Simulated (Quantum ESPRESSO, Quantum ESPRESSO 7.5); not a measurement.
# puckered SnS, 1 layer against a metal electrode: a series in the charge of the slab

Aim: how the results for puckered SnS, 1 layer against a metal electrode change with the charge of the slab.

Main program and level: Quantum ESPRESSO 7.5; plane-wave DFT, PBE, GBRV ultrasoft pseudopotentials (geometry by pw.x at PBE-D3(BJ), GBRV ultrasoft).

## 1. Starting point

The cell holds 4 atoms: 2 Sn and 2 S. Its edges and angles: a = 4.300 Å, b = 4.080 Å, c = 18.638 Å, α = 90.0°, β = 90.0°, γ = 90.0°. It derives from SnS. Vacuum lies along c.

Set-up: The slab is relaxed neutral under PBE-D3(BJ), then held. ESM with bc3: vacuum below and a metal electrode about 6 Å above the top atoms. Fermi-Dirac smearing of 0.004 Ry and a dense mesh. Charges are set per cell from the starting area.

Members 2, 3, 4.5, 6, 7 and 8 took the same steps and show in the table alone.

## 2. Relaxing cell and ions of the reference

What the set-up leaves free in this member is relaxed.

File ref.relax.in:

```
&control
  prefix = 'ref.relax'
  outdir = './out'
  pseudo_dir = './pseudo'
  nstep = 80
  forc_conv_thr = 0.0004
  calculation = 'vc-relax'
  etot_conv_thr = 1e-06
/
&system
  ibrav = 0
  nat = 4
  ntyp = 2
  ecutwfc = 50
  ecutrho = 250
  vdw_corr = 'grimme-d3'
  dftd3_version = 4
  occupations = 'smearing'
  smearing = 'fd'
  degauss = 0.004
/
&electrons
  conv_thr = 1e-09
  mixing_beta = 0.4
  electron_maxstep = 120
  mixing_mode = 'plain'
/
&ions
/
&cell
  cell_dofree = '2Dxy'
  press_conv_thr = 0.3
/
ATOMIC_SPECIES
  Sn  118.7100  sn_pbe_v1.4.uspp.F.UPF
  S   32.0600  s_pbe_v1.4.uspp.F.UPF
CELL_PARAMETERS angstrom
  4.30000000000000 0.00000000000000 0.00000000000000
  0.00000000000000 4.08000000000000 0.00000000000000
  0.00000000000000 0.00000000000000 18.63760000000000
ATOMIC_POSITIONS crystal
  Sn  0.060000000000 0.000000000000 0.429239816285
  S   0.440000000000 0.500000000000 0.434605313989
  S   0.940000000000 0.000000000000 0.565394686011
  Sn  0.560000000000 0.500000000000 0.570760183715
K_POINTS automatic
  8 8 1 0 0 0
```

On the command line:

```
OMP_NUM_THREADS=1 mpirun -n 4 pw.x -nk 4 -in ref.relax.in > ref.relax.out
```

Output:

```text
Program PWSCF v.7.5 starts
[citation notice left out]

     Parallel version (MPI & OpenMP), running on       4 processor cores
     Number of MPI processes:                 4
     Threads/MPI process:                     1

     MPI processes distributed on     1 nodes
[...]
Current dimensions of program PWSCF are:
     Max number of different atomic species (ntypx) = 10
     Max number of k-points (npk) =  40000
     Max angular momentum in pseudopotentials (lmaxx) =  4
     Message from routine setup:
     using ibrav=0 with symmetry is DISCOURAGED, use correct ibrav instead

     K-points division:     npool     =       4
     Subspace diagonalization in iterative solution of the eigenvalue problem:
     a serial algorithm will be used

     G-vector sticks info
     --------------------
     sticks:   dense  smooth     PW     G-vecs:    dense   smooth      PW
     Sum        1255    1007    289               147367   105497   16585

     Using Slab Decomposition

     bravais-lattice index     =            0
     lattice parameter (alat)  =       8.1258  a.u.
     unit-cell volume          =    2206.5573 (a.u.)^3
     number of atoms/cell      =            4
     number of atomic types    =            2
     number of electrons       =        40.00
     number of Kohn-Sham states=           24
     kinetic-energy cutoff     =      50.0000  Ry
     charge density cutoff     =     250.0000  Ry
     scf convergence threshold =      1.0E-09
     mixing beta               =       0.4000
     number of iterations used =            8  plain     mixing
     energy convergence thresh.=      1.0E-06
     force convergence thresh. =      4.0E-04
     press convergence thresh. =      3.0E-01
     Exchange-correlation=  SLA  PW   PBX  PBC
                           (   1   4   3   4   0   0   0)
     nstep                     =           80

     celldm(1)=   8.125822  celldm(2)=   0.000000  celldm(3)=   0.000000
     celldm(4)=   0.000000  celldm(5)=   0.000000  celldm(6)=   0.000000

     crystal axes: (cart. coord. in units of alat)
               a(1) = (   1.000000   0.000000   0.000000 )
               a(2) = (   0.000000   0.948837   0.000000 )
               a(3) = (   0.000000   0.000000   4.334326 )

     reciprocal axes: (cart. coord. in units 2 pi/alat)
               b(1) = (  1.000000  0.000000  0.000000 )
               b(2) = (  0.000000  1.053922  0.000000 )
               b(3) = (  0.000000  0.000000  0.230716 )

     PseudoPot. # 1 for Sn read from file:
     ./pseudo/sn_pbe_v1.4.uspp.F.UPF
     Pseudo is Ultrasoft + core correction, Zval = 14.0
     Generated by new atomic code, or converted to UPF format
     Using radial grid of  891 points,  6 beta functions with:
                l(1) =   0
                l(2) =   0
                l(3) =   1
                l(4) =   1
                l(5) =   2
                l(6) =   2
     Q(r) pseudized with  8 coefficients,  rinner =    1.350   1.350   1.350
                                                       1.350   1.350

     PseudoPot. # 2 for S  read from file:
     ./pseudo/s_pbe_v1.4.uspp.F.UPF
     Pseudo is Ultrasoft + core correction, Zval =  6.0
     Generated by new atomic code, or converted to UPF format
     Using radial grid of  907 points,  6 beta functions with:
                l(1) =   0
                l(2) =   0
                l(3) =   1
                l(4) =   1
                l(5) =   2
                l(6) =   2
     Q(r) pseudized with  8 coefficients,  rinner =    1.300   1.300   1.300
                                                       1.300   1.300

     atomic species   valence    mass     pseudopotential
     Sn               14.00   118.71000     Sn( 1.00)
     S                 6.00    32.06000     S ( 1.00)

      4 Sym. Ops. (no inversion) found ( 2 have fractional translation)

   Cartesian axes

     site n.     atom                  positions (alat units)
         1        Sn     tau(   1) = (   0.0600000   0.0000000   1.8604651  )
         2        S      tau(   2) = (   0.4400000   0.4744186   1.8837209  )
         3        S      tau(   3) = (   0.9400000   0.0000000   2.4506047  )
         4        Sn     tau(   4) = (   0.5600000   0.4744186   2.4738605  )

     --------------------------------------------
     DFT-D3 Dispersion Correction (3-body terms):
     --------------------------------------------
       Reference C6 values for interpolation:

         atom   Coordination number   C6
         S          0.000           268.01
         S          0.995           261.99
         S          1.990           251.62
         Sn         0.000          1255.14
         Sn         0.951          1084.09
         Sn         1.950          1010.83
         Sn         2.926           818.29
         Sn         3.912           672.20

       Values used:

         atom   Coordination number  R0_AB[au]  C6      C8
         Sn         3.673            3.957    688.57  86423.36
         S          3.231            3.128    251.62  12327.25
         S          3.231            3.128    251.62  12327.25
         Sn         3.673            3.957    688.57  86423.36

         Molecular C6 ( Ry / a.u.^6 ) =      7079.92

     number of k points=    25  Fermi-Dirac smearing, width (Ry)=  0.0040
                       cart. coord. in units 2pi/alat
        k(    1) = (   0.0000000   0.0000000   0.0000000), wk =   0.0312500
        k(    2) = (   0.0000000   0.1317402   0.0000000), wk =   0.0625000
        k(    3) = (   0.0000000   0.2634804   0.0000000), wk =   0.0625000
        k(    4) = (   0.0000000   0.3952206   0.0000000), wk =   0.0625000
        k(    5) = (   0.0000000  -0.5269608   0.0000000), wk =   0.0312500
        k(    6) = (   0.1250000   0.0000000   0.0000000), wk =   0.0625000
        k(    7) = (   0.1250000   0.1317402   0.0000000), wk =   0.1250000
        k(    8) = (   0.1250000   0.2634804   0.0000000), wk =   0.1250000
        k(    9) = (   0.1250000   0.3952206   0.0000000), wk =   0.1250000
        k(   10) = (   0.1250000  -0.5269608   0.0000000), wk =   0.0625000
[...]
k(   25) = (  -0.5000000  -0.5269608   0.0000000), wk =   0.0312500

     Dense  grid:   147367 G-vectors     FFT dimensions: (  48,  40, 180)

     Smooth grid:   105497 G-vectors     FFT dimensions: (  40,  36, 160)

     Estimated max dynamical RAM per process >     261.17 MB

     Estimated total dynamical RAM >     936.73 MB

     Check: negative core charge=   -0.000002

     Initial potential from superposition of free atoms

[...]
one-electron contribution =   -1161.42818503 Ry
     hartree contribution      =     592.71787931 Ry
     xc contribution           =    -102.81121497 Ry
     ewald contribution        =     304.72147210 Ry
     DFT-D3 Dispersion         =      -0.06361863 Ry

     convergence has been achieved in   9 iterations

     negative rho (up, down):  4.803E-04 0.000E+00

     Forces acting on atoms (cartesian axes, Ry/au):

     atom    1 type  1   force =    -0.01473986    0.00000000   -0.01347366
     atom    2 type  2   force =     0.01473986    0.00000000    0.00458588
     atom    3 type  2   force =     0.01473986    0.00000000   -0.00458588
     atom    4 type  1   force =    -0.01473986    0.00000000    0.01347366

     Total force =     0.035696     Total SCF correction =     0.000095

     Computing stress (Cartesian axis) and pressure

     negative rho (up, down):  4.803E-04 0.000E+00
          total   stress  (Ry/bohr**3)                   (kbar)     P=        1.17
   0.00002186   0.00000000   0.00000000            3.22        0.00        0.00
   0.00000000   0.00000723   0.00000000            0.00        1.06        0.00
   0.00000000   0.00000000  -0.00000527            0.00        0.00       -0.78

     Energy error            =      2.7E-03 Ry
     Gradient error          =      1.5E-02 Ry/Bohr
     Cell gradient error     =      3.2E+00 kbar

     number of scf cycles    =   3
     number of bfgs steps    =   2

     enthalpy           old  =    -366.8610136445 Ry
     enthalpy           new  =    -366.8636672231 Ry

     CASE: enthalpy          _new < enthalpy          _old

     new trust radius        =       0.0523879054 bohr
     new conv_thr            =       0.0000000004 Ry

     new unit-cell volume =   2220.66799 a.u.^3 (   329.06905 Ang^3 )
     density =      1.52162 g/cm^3

CELL_PARAMETERS (angstrom)
   4.317348146   0.000000000   0.000000000
   0.000000000   4.089591921   0.000000000
   0.000000000   0.000000000  18.637600000

ATOMIC_POSITIONS (crystal)
Sn               0.0489096757        0.0000000000        0.4270388117
S                0.4510903243        0.5000000000        0.4351334899
S                0.9510903243        0.0000000000        0.5648665101
Sn               0.5489096757        0.5000000000        0.5729611883

[...]
NEW-OLD atomic charge density approx. for the potential
     New effective cutoffs (rho, wfc):  249.70   49.99

     Check: negative core charge=   -0.000002

     negative rho (up, down):  4.702E-04 0.000E+00

     total cpu time spent up to now is      191.3 secs

     per-process dynamical memory:   146.3 Mb

[...]
!    total energy              =    -366.86638937 Ry
[...]
Total force =     0.022348     Total SCF correction =     0.000015
[...]
number of bfgs steps    =   3
[...]
new trust radius        =       0.0786495606 bohr
[...]
!    total energy              =    -366.86825589 Ry
[...]
Total force =     0.010384     Total SCF correction =     0.000007
[...]
number of bfgs steps    =   4
[...]
new trust radius        =       0.0249765214 bohr
[...]
!    total energy              =    -366.86856076 Ry
[...]
Total force =     0.009575     Total SCF correction =     0.000022
[...]
number of bfgs steps    =   5
[...]
new trust radius        =       0.0374615678 bohr
[...]
!    total energy              =    -366.87254104 Ry
[...]
Total force =     0.000978     Total SCF correction =     0.000005
[...]
number of bfgs steps    =  24
[...]
new trust radius        =       0.0058951682 bohr
[...]
Self-consistent Calculation

     iteration #  1     ecut=    50.00 Ry     beta= 0.40
     Davidson diagonalization with overlap
     ethr =  1.00E-06,  avg # of iterations =  5.3

     Threshold (ethr) on eigenvalues was too large:
     Diagonalizing with lowered threshold

     Davidson diagonalization with overlap
     ethr =  2.47E-08,  avg # of iterations =  6.0

     negative rho (up, down):  2.705E-04 0.000E+00

     total cpu time spent up to now is     1579.3 secs

     total energy              =    -366.87254643 Ry
     estimated scf accuracy    <       0.00000771 Ry

[...]
iteration # 11     ecut=    50.00 Ry     beta= 0.40
[...]
negative rho (up, down):  2.701E-04 0.000E+00

[...]
End of self-consistent calculation

          k = 0.0000 0.0000 0.0000 ( 13205 PWs)   bands (ev):

   -21.5593 -21.5531 -21.5373 -21.5325 -21.5216 -21.4920 -21.4819 -21.4788
   -21.4680 -21.4646 -14.0528 -12.4231  -6.9252  -4.6098  -4.4523  -3.8121
    -3.7352  -2.3413  -2.3162  -0.5405   0.8540   2.9876   3.1918   3.9279

          k = 0.0000 0.1339 0.0000 ( 13195 PWs)   bands (ev):

   -21.5559 -21.5504 -21.5392 -21.5350 -21.5189 -21.4920 -21.4823 -21.4776
   -21.4695 -21.4647 -13.9590 -12.4085  -7.1668  -5.1336  -4.3477  -3.7157
    -3.5463  -2.2804  -1.8795  -0.6690   1.0149   2.9732   3.3664   3.4625

          k = 0.0000 0.2678 0.0000 ( 13171 PWs)   bands (ev):

   -21.5485 -21.5446 -21.5431 -21.5402 -21.5129 -21.4925 -21.4832 -21.4744
   -21.4737 -21.4645 -13.6910 -12.4098  -7.6308  -6.1122  -4.0352  -3.4032
    -3.1307  -2.1266  -1.1417  -1.0182   1.4629   1.8791   2.7625   3.3455

          k = 0.0000 0.4017 0.0000 ( 13114 PWs)   bands (ev):

   -21.5476 -21.5464 -21.5406 -21.5387 -21.5057 -21.4947 -21.4826 -21.4777
   -21.4699 -21.4644 -13.2945 -12.5401  -7.8836  -7.0360  -3.5603  -2.9811
    -2.7156  -2.0848  -1.3238  -0.6384   1.0051   2.0994   2.1359   2.4304

          k = 0.0000-0.5357 0.0000 ( 13126 PWs)   bands (ev):

   -21.5489 -21.5489 -21.5375 -21.5375 -21.4995 -21.4995 -21.4806 -21.4806
   -21.4661 -21.4661 -12.8641 -12.8641  -7.6787  -7.6787  -3.0500  -3.0500
    -2.3489  -2.3489  -1.0127  -1.0127   1.3727   1.3727   2.2024   2.2024

          k = 0.1311 0.0000 0.0000 ( 13209 PWs)   bands (ev):

   -21.5573 -21.5515 -21.5387 -21.5341 -21.5188 -21.4918 -21.4813 -21.4789
   -21.4684 -21.4659 -13.9651 -12.4194  -7.1776  -5.1813  -4.3128  -3.6216
    -3.5789  -2.2503  -1.8577  -0.6877   1.0227   2.9382   3.3791   3.3965

[...]
the Fermi energy is     0.1986 ev

!    total energy              =    -366.87254836 Ry
     estimated scf accuracy    <          4.7E-12 Ry
     smearing contrib. (-TS)   =      -0.00000003 Ry
     internal energy E=F+TS    =    -366.87254833 Ry

     The total energy is F=E-TS. E is the sum of the following terms:
     one-electron contribution =   -1190.33141963 Ry
     hartree contribution      =     607.78103600 Ry
     xc contribution           =    -102.83123828 Ry
     ewald contribution        =     318.57606988 Ry
     DFT-D3 Dispersion         =      -0.06699631 Ry

     convergence has been achieved in  11 iterations

     negative rho (up, down):  2.701E-04 0.000E+00

     Forces acting on atoms (cartesian axes, Ry/au):

     atom    1 type  1   force =    -0.00044245    0.00000000    0.00014737
     atom    2 type  2   force =     0.00044245    0.00000000   -0.00000831
     atom    3 type  2   force =     0.00044245    0.00000000    0.00000831
     atom    4 type  1   force =    -0.00044245    0.00000000   -0.00014737

     Total force =     0.000909     Total SCF correction =     0.000014

     Computing stress (Cartesian axis) and pressure

     negative rho (up, down):  2.701E-04 0.000E+00
          total   stress  (Ry/bohr**3)                   (kbar)     P=       -1.29
   0.00000087   0.00000000   0.00000000            0.13        0.00        0.00
   0.00000000  -0.00000054   0.00000000            0.00       -0.08        0.00
   0.00000000   0.00000000  -0.
```

Elapsed: 33 min, on 4 MPI ranks of Arm Neoverse V1, shared host; peak memory 1.1 GiB; 2.2 h of CPU time.

Step by step (22 of 31):

```csv
step,energy less that of the first step (eV),largest force (eV/Å),volume (Å³)
1,0.0000,0.8151,326.98
2,-0.0424,0.6649,327.70
4,-0.1155,0.3115,329.07
5,-0.1409,0.1791,329.69
7,-0.1513,0.1538,328.30
8,-0.1602,0.1111,325.80
10,-0.1790,0.1831,316.57
11,-0.1857,0.1910,312.88
12,-0.1906,0.1408,310.65
14,-0.1945,0.0250,309.22
15,-0.1949,0.0239,308.58
17,-0.1954,0.0318,307.57
18,-0.1959,0.0333,307.02
20,-0.1977,0.0310,305.74
21,-0.1986,0.0279,305.56
22,-0.1989,0.0223,306.05
24,-0.1992,0.0130,306.80
25,-0.1992,0.0130,306.82
27,-0.1995,0.0100,306.69
28,-0.1996,0.0067,306.49
30,-0.1996,0.0005,306.31
31,-0.1544,0.0005,306.31
```

```csv
cell as run,before,after,change
a (Å),4.300,4.093,-4.8 %
b (Å),4.080,4.016,-1.6 %
```

The atoms that moved most (Å, along periodic axes as changes of fractional coordinates times the final cell, across vacuum about the mean position):

```csv
atom,dx,dy,dz,length
Sn4,-0.162,0.000,0.166,0.232
Sn1,-0.162,0.000,-0.166,0.232
S3,0.162,0.000,-0.130,0.208
S2,0.162,0.000,0.130,0.208
```

The relaxed structure:

```xyz
4
Lattice="4.0927 0.0000 0.0000 0.0000 4.0157 0.0000 0.0000 0.0000 18.6376" Properties=species:S:1:pos:R:3
Sn    0.0838    0.0000    7.8338
S     1.9625    2.0079    8.2304
S     4.0088    0.0000   10.4072
Sn    2.1301    2.0079   10.8038
```

 The last row is no step: it is a fresh SCF in the final cell with a new plane-wave basis, +45 meV from the row before, a sign that the cell is biased by the basis (Pulay stress).

This step gave:

- free energy: -4991.5104 eV
- Fermi energy: 0.2134 eV

(Part 1 of 3 ends here.)

[Logs are printed without paths, hosts, clocks, repeated set-up lines and the standing remarks that a program may print on its own settings, such as how far it seeks lower states.]

[Hosts, paths, dates, database ids (printed as entryN), source tags and the programs' standing remarks are cut or masked in the printed files.]

[Maps of the electrostatic potential energy from the unnamed code leave out the sawtooth potential of an applied field or a dipole correction, so their vacuum need not be flat; planar profiles and work functions include it.]
